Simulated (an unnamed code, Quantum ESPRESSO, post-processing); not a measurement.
# Ag(111), 5 layers against a metal electrode, part 3 of 5

How does the Fermi level of Ag(111), 5 layers move as charge is added against a counter-electrode?

Quantum ESPRESSO 7.5; plane-wave DFT, PBE, GBRV ultrasoft pseudopotentials; geometry by the unnamed code with PAW datasets.

So far. Step 3 (SCF with pw.x: charge -0.0217 e): Gauss's law asks for a slope of 180.95 q/A = -0.542 eV/Å in the gap; the run gives -0.540. Step 4 (SCF with pw.x: charge -0.0109 e): The electrode's potential over the Fermi level goes from 2.236 to 3.361 eV, the far face's from 4.483 to 4.485 eV.

## Step 5: Self-consistent run

Contents of q2.in:

```
&control
  prefix = 'q2'
  outdir = './out'
  pseudo_dir = './pseudo'
  calculation = 'scf'
  tprnfor = .true.
/
&system
  ibrav = 0
  nat = 5
  ntyp = 1
  ecutwfc = 40
  ecutrho = 200
  occupations = 'smearing'
  smearing = 'mv'
  degauss = 0.02
  assume_isolated = 'esm'
  esm_bc = 'bc3'
  tot_charge = 0.0
/
&electrons
  conv_thr = 1e-08
  mixing_beta = 0.4
  electron_maxstep = 120
  mixing_mode = 'local-TF'
  startingpot = 'file'
/
ATOMIC_SPECIES
  Ag  107.8682  ag_pbe_v1.4.uspp.F.UPF
CELL_PARAMETERS angstrom
  2.89206673507891 0.00000000002887 0.00000000000000
  1.44603336751446 2.50460326203269 0.00000000000000
  0.00000000000000 0.00000000000000 24.44545040390000
ATOMIC_POSITIONS crystal
  Ag  0.666666666667 0.666666666667 -0.134044839211
  Ag  0.000000000000 0.000000000000 -0.037447617211
  Ag  0.333333333333 0.333333333333 0.059149604889
  Ag  0.666666666667 0.666666666667 0.157402404970
  Ag  -0.000000000000 -0.000000000000 0.256767061565
K_POINTS automatic
  12 12 1 0 0 0
```

The run is started by

```bash
> cp -r out/q1.save out/q2.save
> OMP_NUM_THREADS=1 mpirun -n 8 pw.x -nk 8 -in q2.in > q2.out
```

Output:

```text
[banner, memory and clock lines left out]
Program PWSCF v.7.5 starts
[...]
Message from routine setup:
[...]
number of electrons       =        95.00
     number of Kohn-Sham states=           58
     kinetic-energy cutoff     =      40.0000  Ry
     charge density cutoff     =     200.0000  Ry
[...]
number of k points=    19  Marzari-Vanderbilt smearing, width (Ry)=  0.0200
[...]
Dense  grid:    57195 G-vectors     FFT dimensions: (  25,  25, 216)
[...]
The initial density is read from file :
[...]
negative rho (up, down):  1.914E-03 0.000E+00
     Starting wfcs are   65 randomized atomic wfcs
[...]
negative rho (up, down):  1.938E-03 0.000E+00
[...]
estimated scf accuracy    <       0.44948536 Ry
[...]
negative rho (up, down):  2.521E-03 0.000E+00
[...]
estimated scf accuracy    <       0.24548779 Ry
[...]
negative rho (up, down):  1.581E-03 0.000E+00
[...]
estimated scf accuracy    <       0.02760694 Ry
[...]
negative rho (up, down):  9.160E-04 0.000E+00
[...]
estimated scf accuracy    <       0.00515370 Ry
[...]
negative rho (up, down):  8.330E-04 0.000E+00
[...]
estimated scf accuracy    <       0.00544551 Ry
[...]
negative rho (up, down):  8.555E-04 0.000E+00
[...]
estimated scf accuracy    <       0.00089751 Ry
[...]
negative rho (up, down):  8.924E-04 0.000E+00
[...]
estimated scf accuracy    <       0.00075834 Ry
[...]
negative rho (up, down):  1.086E-03 0.000E+00
[...]
estimated scf accuracy    <       0.00009317 Ry
[...]
negative rho (up, down):  1.079E-03 0.000E+00
[...]
estimated scf accuracy    <       0.00003363 Ry
[...]
negative rho (up, down):  1.602E-03 0.000E+00
[...]
estimated scf accuracy    <       0.00003908 Ry
[...]
negative rho (up, down):  1.687E-03 0.000E+00
[...]
estimated scf accuracy    <       0.00004336 Ry
[...]
negative rho (up, down):  1.828E-03 0.000E+00
[...]
estimated scf accuracy    <       0.00005331 Ry
[...]
negative rho (up, down):  1.928E-03 0.000E+00
[...]
estimated scf accuracy    <       0.00001437 Ry
[...]
negative rho (up, down):  1.929E-03 0.000E+00
[...]
estimated scf accuracy    <       0.00000083 Ry
[...]
negative rho (up, down):  1.923E-03 0.000E+00
[...]
estimated scf accuracy    <       0.00000065 Ry
[...]
negative rho (up, down):  1.946E-03 0.000E+00
[...]
estimated scf accuracy    <       0.00000054 Ry
[...]
negative rho (up, down):  1.940E-03 0.000E+00
[...]
estimated scf accuracy    <       0.00000043 Ry
[...]
negative rho (up, down):  1.939E-03 0.000E+00
[...]
estimated scf accuracy    <       0.00000078 Ry
[...]
negative rho (up, down):  1.961E-03 0.000E+00
[...]
estimated scf accuracy    <       0.00000005 Ry
[...]
negative rho (up, down):  1.970E-03 0.000E+00
[...]
the Fermi energy is    -4.5232 ev
!    total energy              =   -1478.05517644 Ry
     estimated scf accuracy    <          6.5E-09 Ry
     smearing contrib. (-TS)   =       0.00001265 Ry
     internal energy E=F+TS    =   -1478.05518909 Ry
[...]
one-electron contribution = -146263.69812768 Ry
     hartree contribution      =   73104.69429965 Ry
     xc contribution           =    -144.85562499 Ry
     ewald contribution        =   71825.80426393 Ry
     convergence has been achieved in  20 iterations
     negative rho (up, down):  1.970E-03 0.000E+00
[...]
Total force =     0.008360     Total SCF correction =     0.000893
[...]
```

This step gave:

| Quantity | Value |
| --- | --- |
| Fermi energy | -4.523 eV |
| vacuum line at the lower end of the cell, over the Fermi level | 4.490 eV |
| slope of the potential above | 3.42e-4 eV/Å |
| vacuum line at the upper end of the cell, over the Fermi level | 4.523 eV |

The run needed 20 iterations to bring the estimated error under 1e-08 Ry.

The electrode's potential over the Fermi level goes from 3.361 to 4.523 eV, the far face's from 4.485 to 4.490 eV.

## Step 6: SCF with pw.x: charge 0.0109 e

q3.in is the input of step 5 with these lines changed:

```diff
@@ -1,3 +1,3 @@
 &control
-  prefix = 'q2'
+  prefix = 'q3'
   outdir = './out'
@@ -18,3 +18,3 @@
   esm_bc = 'bc3'
-  tot_charge = 0.0
+  tot_charge = 0.0109
 /
```

The run is started by

```bash
> cp -r out/q2.save out/q3.save
> OMP_NUM_THREADS=1 mpirun -n 8 pw.x -nk 8 -in q3.in > q3.out
```

Output:

```text
[banner, memory and clock lines left out]
Program PWSCF v.7.5 starts
[...]
Message from routine setup:
[...]
number of electrons       =        94.99
     number of Kohn-Sham states=           57
     kinetic-energy cutoff     =      40.0000  Ry
     charge density cutoff     =     200.0000  Ry
[...]
number of k points=    19  Marzari-Vanderbilt smearing, width (Ry)=  0.0200
[...]
Dense  grid:    57195 G-vectors     FFT dimensions: (  25,  25, 216)
[...]
The initial density is read from file :
[...]
negative rho (up, down):  1.970E-03 0.000E+00
     Starting wfcs are   65 randomized atomic wfcs
[...]
negative rho (up, down):  1.967E-03 0.000E+00
[...]
estimated scf accuracy    <       0.44071283 Ry
[...]
negative rho (up, down):  2.592E-03 0.000E+00
[...]
estimated scf accuracy    <       0.24407575 Ry
[...]
negative rho (up, down):  1.631E-03 0.000E+00
[...]
estimated scf accuracy    <       0.02687615 Ry
[...]
negative rho (up, down):  9.791E-04 0.000E+00
[...]
estimated scf accuracy    <       0.00506342 Ry
[...]
negative rho (up, down):  8.824E-04 0.000E+00
[...]
estimated scf accuracy    <       0.00527537 Ry
[...]
negative rho (up, down):  9.115E-04 0.000E+00
[...]
estimated scf accuracy    <       0.00084868 Ry
[...]
negative rho (up, down):  9.352E-04 0.000E+00
[...]
estimated scf accuracy    <       0.00071393 Ry
[...]
negative rho (up, down):  1.131E-03 0.000E+00
[...]
estimated scf accuracy    <       0.00012666 Ry
[...]
negative rho (up, down):  1.132E-03 0.000E+00
[...]
estimated scf accuracy    <       0.00003184 Ry
[...]
negative rho (up, down):  1.122E-03 0.000E+00
[...]
estimated scf accuracy    <       0.00003145 Ry
[...]
negative rho (up, down):  1.163E-03 0.000E+00
[...]
estimated scf accuracy    <       0.00006273 Ry
[...]
negative rho (up, down):  1.476E-03 0.000E+00
[...]
estimated scf accuracy    <       0.00007776 Ry
[...]
negative rho (up, down):  1.683E-03 0.000E+00
[...]
estimated scf accuracy    <       0.00035127 Ry
[...]
negative rho (up, down):  1.685E-03 0.000E+00
[...]
estimated scf accuracy    <       0.00017275 Ry
[...]
negative rho (up, down):  1.694E-03 0.000E+00
[...]
estimated scf accuracy    <       0.00008875 Ry
[...]
negative rho (up, down):  1.908E-03 0.000E+00
[...]
estimated scf accuracy    <       0.00008242 Ry
[...]
negative rho (up, down):  1.929E-03 0.000E+00
[...]
estimated scf accuracy    <       0.00000431 Ry
[...]
negative rho (up, down):  1.976E-03 0.000E+00
[...]
estimated scf accuracy    <       0.00000112 Ry
[...]
negative rho (up, down):  2.018E-03 0.000E+00
[...]
estimated scf accuracy    <       0.00000355 Ry
[...]
negative rho (up, down):  2.009E-03 0.000E+00
[...]
estimated scf accuracy    <       0.00000018 Ry
[...]
negative rho (up, down):  2.009E-03 0.000E+00
[...]
estimated scf accuracy    <       0.00000026 Ry
[...]
negative rho (up, down):  2.018E-03 0.000E+00
[...]
estimated scf accuracy    <       0.00000011 Ry
[...]
negative rho (up, down):  2.014E-03 0.000E+00
[...]
estimated scf accuracy    <       0.00000004 Ry
[...]
negative rho (up, down):  2.011E-03 0.000E+00
[...]
estimated scf accuracy    <       0.00000003 Ry
[...]
negative rho (up, down):  2.011E-03 0.000E+00
[...]
estimated scf accuracy    <       0.00000002 Ry
[...]
negative rho (up, down):  2.016E-03 0.000E+00
[...]
the Fermi energy is    -5.7050 ev
!    total energy              =   -1478.05096190 Ry
     estimated scf accuracy    <          6.0E-09 Ry
     smearing contrib. (-TS)   =       0.00004257 Ry
     internal energy E=F+TS    =   -1478.05100447 Ry
[...]
one-electron contribution = -146255.44232601 Ry
     hartree contribution      =   73096.43881988 Ry
     xc contribution           =    -144.85176227 Ry
     ewald contribution        =   71825.80426393 Ry
     convergence has been achieved in  26 iterations
     negative rho (up, down):  2.016E-03 0.000E+00
[...]
Total force =     0.008444     Total SCF correction =     0.000997
[...]
```

Numbers from this step:

```
Fermi energy                                                   : -5.705 eV
vacuum line at the lower end of the cell, over the Fermi level : 4.491 eV
slope of the potential above                                   : 0.2719 eV/Å
vacuum line at the upper end of the cell, over the Fermi level : 5.705 eV
```

The electrode's potential over the Fermi level goes from 4.523 to 5.705 eV, the far face's from 4.490 to 4.491 eV.

## Step 7: Self-consistent run: charge 0.0217 e

q4.in is the input of step 6 with these lines changed:

```diff
@@ -1,3 +1,3 @@
 &control
-  prefix = 'q3'
+  prefix = 'q4'
   outdir = './out'
@@ -18,3 +18,3 @@
   esm_bc = 'bc3'
-  tot_charge = 0.0109
+  tot_charge = 0.0217
 /
```

The run is started by

```bash
> cp -r out/q3.save out/q4.save
> OMP_NUM_THREADS=1 mpirun -n 8 pw.x -nk 8 -in q4.in > q4.out
```

Output:

```text
[banner, memory and clock lines left out]
Program PWSCF v.7.5 starts
[...]
Message from routine setup:
[...]
number of electrons       =        94.98
     number of Kohn-Sham states=           57
     kinetic-energy cutoff     =      40.0000  Ry
     charge density cutoff     =     200.0000  Ry
[...]
number of k points=    19  Marzari-Vanderbilt smearing, width (Ry)=  0.0200
[...]
Dense  grid:    57195 G-vectors     FFT dimensions: (  25,  25, 216)
[...]
The initial density is read from file :
[...]
negative rho (up, down):  2.015E-03 0.000E+00
     Starting wfcs are   65 randomized atomic wfcs
[...]
negative rho (up, down):  1.988E-03 0.000E+00
[...]
estimated scf accuracy    <       0.42803276 Ry
[...]
negative rho (up, down):  2.615E-03 0.000E+00
[...]
estimated scf accuracy    <       0.23891213 Ry
[...]
negative rho (up, down):  1.662E-03 0.000E+00
[...]
estimated scf accuracy    <       0.02564407 Ry
[...]
negative rho (up, down):  1.030E-03 0.000E+00
[...]
estimated scf accuracy    <       0.00482655 Ry
[...]
negative rho (up, down):  9.283E-04 0.000E+00
[...]
estimated scf accuracy    <       0.00477967 Ry
[...]
negative rho (up, down):  9.618E-04 0.000E+00
[...]
estimated scf accuracy    <       0.00076396 Ry
[...]
negative rho (up, down):  9.784E-04 0.000E+00
[...]
estimated scf accuracy    <       0.00065755 Ry
[...]
negative rho (up, down):  1.161E-03 0.000E+00
[...]
estimated scf accuracy    <       0.00014272 Ry
[...]
negative rho (up, down):  1.162E-03 0.000E+00
[...]
estimated scf accuracy    <       0.00002712 Ry
[...]
negative rho (up, down):  1.152E-03 0.000E+00
[...]
estimated scf accuracy    <       0.00002731 Ry
[...]
negative rho (up, down):  1.151E-03 0.000E+00
[...]
estimated scf accuracy    <       0.00004362 Ry
[...]
negative rho (up, down):  1.702E-03 0.000E+00
[...]
estimated scf accuracy    <       0.00003566 Ry
[...]
negative rho (up, down):  1.617E-03 0.000E+00
[...]
estimated scf accuracy    <       0.00011961 Ry
[...]
negative rho (up, down):  1.767E-03 0.000E+00
[...]
estimated scf accuracy    <       0.00010201 Ry
[...]
negative rho (up, down):  1.904E-03 0.000E+00
[...]
estimated scf accuracy    <       0.00014691 Ry
[...]
negative rho (up, down):  1.955E-03 0.000E+00
[...]
estimated scf accuracy    <       0.00016094 Ry
[...]
negative rho (up, down):  1.938E-03 0.000E+00
[...]
estimated scf accuracy    <       0.00011138 Ry
[...]
negative rho (up, down):  1.971E-03 0.000E+00
[...]
estimated scf accuracy    <       0.00000219 Ry
[...]
negative rho (up, down):  2.002E-03 0.000E+00
[...]
estimated scf accuracy    <       0.00000491 Ry
[...]
negative rho (up, down):  2.004E-03 0.000E+00
[...]
estimated scf accuracy    <       0.00000109 Ry
[...]
negative rho (up, down):  1.990E-03 0.000E+00
[...]
estimated scf accuracy    <       0.00000094 Ry
[...]
negative rho (up, down):  2.003E-03 0.000E+00
[...]
estimated scf accuracy    <       0.00000019 Ry
[...]
negative rho (up, down):  2.046E-03 0.000E+00
[...]
estimated scf accuracy    <       0.00000005 Ry
[...]
negative rho (up, down):  2.052E-03 0.000E+00
[...]
estimated scf accuracy    <       0.00000001 Ry
[...]
negative rho (up, down):  2.054E-03 0.000E+00
[...]
the Fermi energy is    -6.8931 ev
!    total energy              =   -1478.04590268 Ry
     estimated scf accuracy    <          4.5E-09 Ry
     smearing contrib. (-TS)   =       0.00006586 Ry
     internal energy E=F+TS    =   -1478.04596855 Ry
[...]
one-electron contribution = -146247.14240952 Ry
     hartree contribution      =   73088.14000302 Ry
     xc contribution           =    -144.84782597 Ry
     ewald contribution        =   71825.80426393 Ry
     convergence has been achieved in  25 iterations
     negative rho (up, down):  2.054E-03 0.000E+00
[...]
Total force =     0.008452     Total SCF correction =     0.000644
[...]
```

Numbers from this step:

* Fermi energy: -6.893 eV
* vacuum line at the lower end of the cell, over the Fermi level: 4.493 eV
* slope of the potential above: 0.5409 eV/Å
* vacuum line at the upper end of the cell, over the Fermi level: 6.892 eV

The electrode's potential over the Fermi level goes from 5.705 to 6.892 eV, the far face's from 4.491 to 4.493 eV.

## Step 8: SCF with pw.x: charge 0.0435 e

q5.in is the input of step 7 with these lines changed:

```diff
@@ -1,3 +1,3 @@
 &control
-  prefix = 'q4'
+  prefix = 'q5'
   outdir = './out'
@@ -18,3 +18,3 @@
   esm_bc = 'bc3'
-  tot_charge = 0.0217
+  tot_charge = 0.0435
 /
```

The run is started by

```bash
> cp -r out/q4.save out/q5.save
> OMP_NUM_THREADS=1 mpirun -n 8 pw.x -nk 8 -in q5.in > q5.out
```

Output:

```text
[banner, memory and clock lines left out]
Program PWSCF v.7.5 starts
[...]
Message from routine setup:
[...]
number of electrons       =        94.96
     number of Kohn-Sham states=           57
     kinetic-energy cutoff     =      40.0000  Ry
     charge density cutoff     =     200.0000  Ry
[...]
number of k points=    19  Marzari-Vanderbilt smearing, width (Ry)=  0.0200
[...]
Dense  grid:    57195 G-vectors     FFT dimensions: (  25,  25, 216)
[...]
The initial density is read from file :
[...]
negative rho (up, down):  2.054E-03 0.000E+00
     Starting wfcs are   65 randomized atomic wfcs
[...]
negative rho (up, down):  2.553E-03 0.000E+00
[...]
estimated scf accuracy    <       1.30283712 Ry
[...]
negative rho (up, down):  5.948E-03 0.000E+00
[...]
estimated scf accuracy    <       0.80559078 Ry
[...]
negative rho (up, down):  2.999E-03 0.000E+00
[...]
estimated scf accuracy    <       0.07822128 Ry
[...]
negative rho (up, down):  8.707E-04 0.000E+00
[...]
estimated scf accuracy    <       0.01646210 Ry
[...]
negative rho (up, down):  4.573E-04 0.000E+00
[...]
estimated scf accuracy    <       0.00617147 Ry
[...]
negative rho (up, down):  7.376E-04 0.000E+00
[...]
estimated scf accuracy    <       0.00292602 Ry
[...]
negative rho (up, down):  4.245E-04 0.000E+00
[...]
estimated scf accuracy    <       0.00172370 Ry
[...]
negative rho (up, down):  5.677E-04 0.000E+00
[...]
estimated scf accuracy    <       0.00011751 Ry
[...]
negative rho (up, down):  5.770E-04 0.000E+00
[...]
estimated scf accuracy    <       0.00047967 Ry
[...]
negative rho (up, down):  1.380E-03 0.000E+00
[...]
estimated scf accuracy    <       0.00045488 Ry
[...]
negative rho (up, down):  1.373E-03 0.000E+00
[...]
estimated scf accuracy    <       0.00008568 Ry
[...]
negative rho (up, down):  1.612E-03 0.000E+00
[...]
estimated scf accuracy    <       0.00007496 Ry
[...]
negative rho (up, down):  1.944E-03 0.000E+00
[...]
estimated scf accuracy    <       0.00005221 Ry
[...]
negative rho (up, down):  2.011E-03 0.000E+00
[...]
estimated scf accuracy    <       0.00000361 Ry
[...]
negative rho (up, down):  2.069E-03 0.000E+00
[...]
estimated scf accuracy    <       0.00000113 Ry
[...]
negative rho (up, down):  2.082E-03 0.000E+00
[...]
estimated scf accuracy    <       0.00000047 Ry
[...]
negative rho (up, down):  2.082E-03 0.000E+00
[...]
estimated scf accuracy    <       0.00000032 Ry
[...]
negative rho (up, down):  2.101E-03 0.000E+00
[...]
estimated scf accuracy    <       0.00000004 Ry
[...]
negative rho (up, down):  2.115E-03 0.000E+00
[...]
estimated scf accuracy    <       0.00000002 Ry
[...]
negative rho (up, down):  2.113E-03 0.000E+00
[...]
estimated scf accuracy    <       0.00000001 Ry
[...]
negative rho (up, down):  2.119E-03 0.000E+00
[...]
the Fermi energy is    -9.3323 ev
!    total energy              =   -1478.03286178 Ry
     estimated scf accuracy    <          1.8E-09 Ry
     smearing contrib. (-TS)   =       0.00008879 Ry
     internal energy E=F+TS    =   -1478.03295057 Ry
[...]
one-electron contribution = -146230.13058841 Ry
     hartree contribution      =   73071.13285129 Ry
     xc contribution           =    -144.83947738 Ry
     ewald contribution        =   71825.80426393 Ry
     convergence has been achieved in  21 iterations
     negative rho (up, down):  2.119E-03 0.000E+00
[...]
Total force =     0.008525     Total SCF correction =     0.000433
[...]
```

This step gave:

| Item | Value |
| --- | --- |
| Fermi energy | -9.332 eV |
| vacuum line at the lower end of the cell, over the Fermi level | 4.505 eV |
| slope of the potential above | 1.084 eV/Å |
| vacuum line at the upper end of the cell, over the Fermi level | 9.331 eV |

The electrode's potential over the Fermi level goes from 6.892 to 9.331 eV, the far face's from 4.493 to 4.505 eV.

Gauss's law asks for a slope of 180.95 q/A = 1.087 eV/Å in the gap; the run gives 1.084.

Each curve counts from the Fermi level of its own run.

The potential energy (potential at -0.0217 e) oscillates, so the rows of the table below give means over windows of 2.43 Å about each position, cut where the curve ends. Its maxima inside the range that stand out by 2 % of the span (Å: eV): -2.1: 0.710, 0.2: 0.805, 2.6: 1.02, 5.1: 1.10, 8.5: 4.03. Its minima: -3.3: -22.6, -0.9: -22.8, 1.5: -22.6, 3.9: -22.8, 6.2: -22.4.

The runs together. The potential energy by z; means over each step:

```tsv
z (Å)	potential at -0.0217 e (eV)	potential at -0.0109 e (eV)	potential at 0 e (eV)	potential at 0.0109 e (eV)	potential at 0.0217 e (eV)	potential at 0.0435 e (eV)
-11.01	4.48	4.48	4.49	4.49	4.49	4.51
-8.58	4.48	4.48	4.49	4.49	4.49	4.51
-6.15	4.37	4.38	4.38	4.38	4.38	4.39
-3.72	-7.70	-7.70	-7.70	-7.70	-7.70	-7.70
-1.29	-8.68	-8.68	-8.68	-8.68	-8.68	-8.68
1.14	-8.53	-8.53	-8.53	-8.53	-8.53	-8.53
3.57	-8.55	-8.55	-8.55	-8.55	-8.56	-8.56
6.00	-8.36	-8.36	-8.36	-8.36	-8.37	-8.36
8.43	3.51	3.68	3.87	4.06	4.27	4.72
10.86	2.97	3.73	4.52	5.33	6.16	7.86
```

## Step 9: Potential against charge, and the capacitance

This step gave:

| Item | Value |
| --- | --- |
| mean capacitance (straight-line fit) | 2.031 μF/cm² |
| effective gap ε₀/C | 4.360 Å |

The electrode's potential less the Fermi level by charge of the slab:

```tsv
charge of the slab (1e13 e/cm²)	electrode's potential less the Fermi level (eV)
-3.00	2.24
-1.50	3.36
0.00	4.52
1.50	5.70
3.00	6.89
6.01	9.33
```

Differential capacitance against charge of the slab:

```tsv
charge of the slab (1e13 e/cm²)	differential capacitance (μF/cm²)
-2.25	2.12
-0.75	2.07
0.75	2.04
2.25	2.01
4.50	1.98
```

[end of part 3 of 5]

[Logs are printed without paths, hosts, clocks, repeated set-up lines and the standing remarks that a program may print on its own settings, such as how far it seeks lower states.]

[Hosts, paths, dates, database ids (printed as entryN), source tags and the programs' standing remarks are cut or masked in the printed files.]

[Maps of the electrostatic potential energy from the unnamed code leave out the sawtooth potential of an applied field or a dipole correction, so their vacuum need not be flat; planar profiles and work functions include it.]
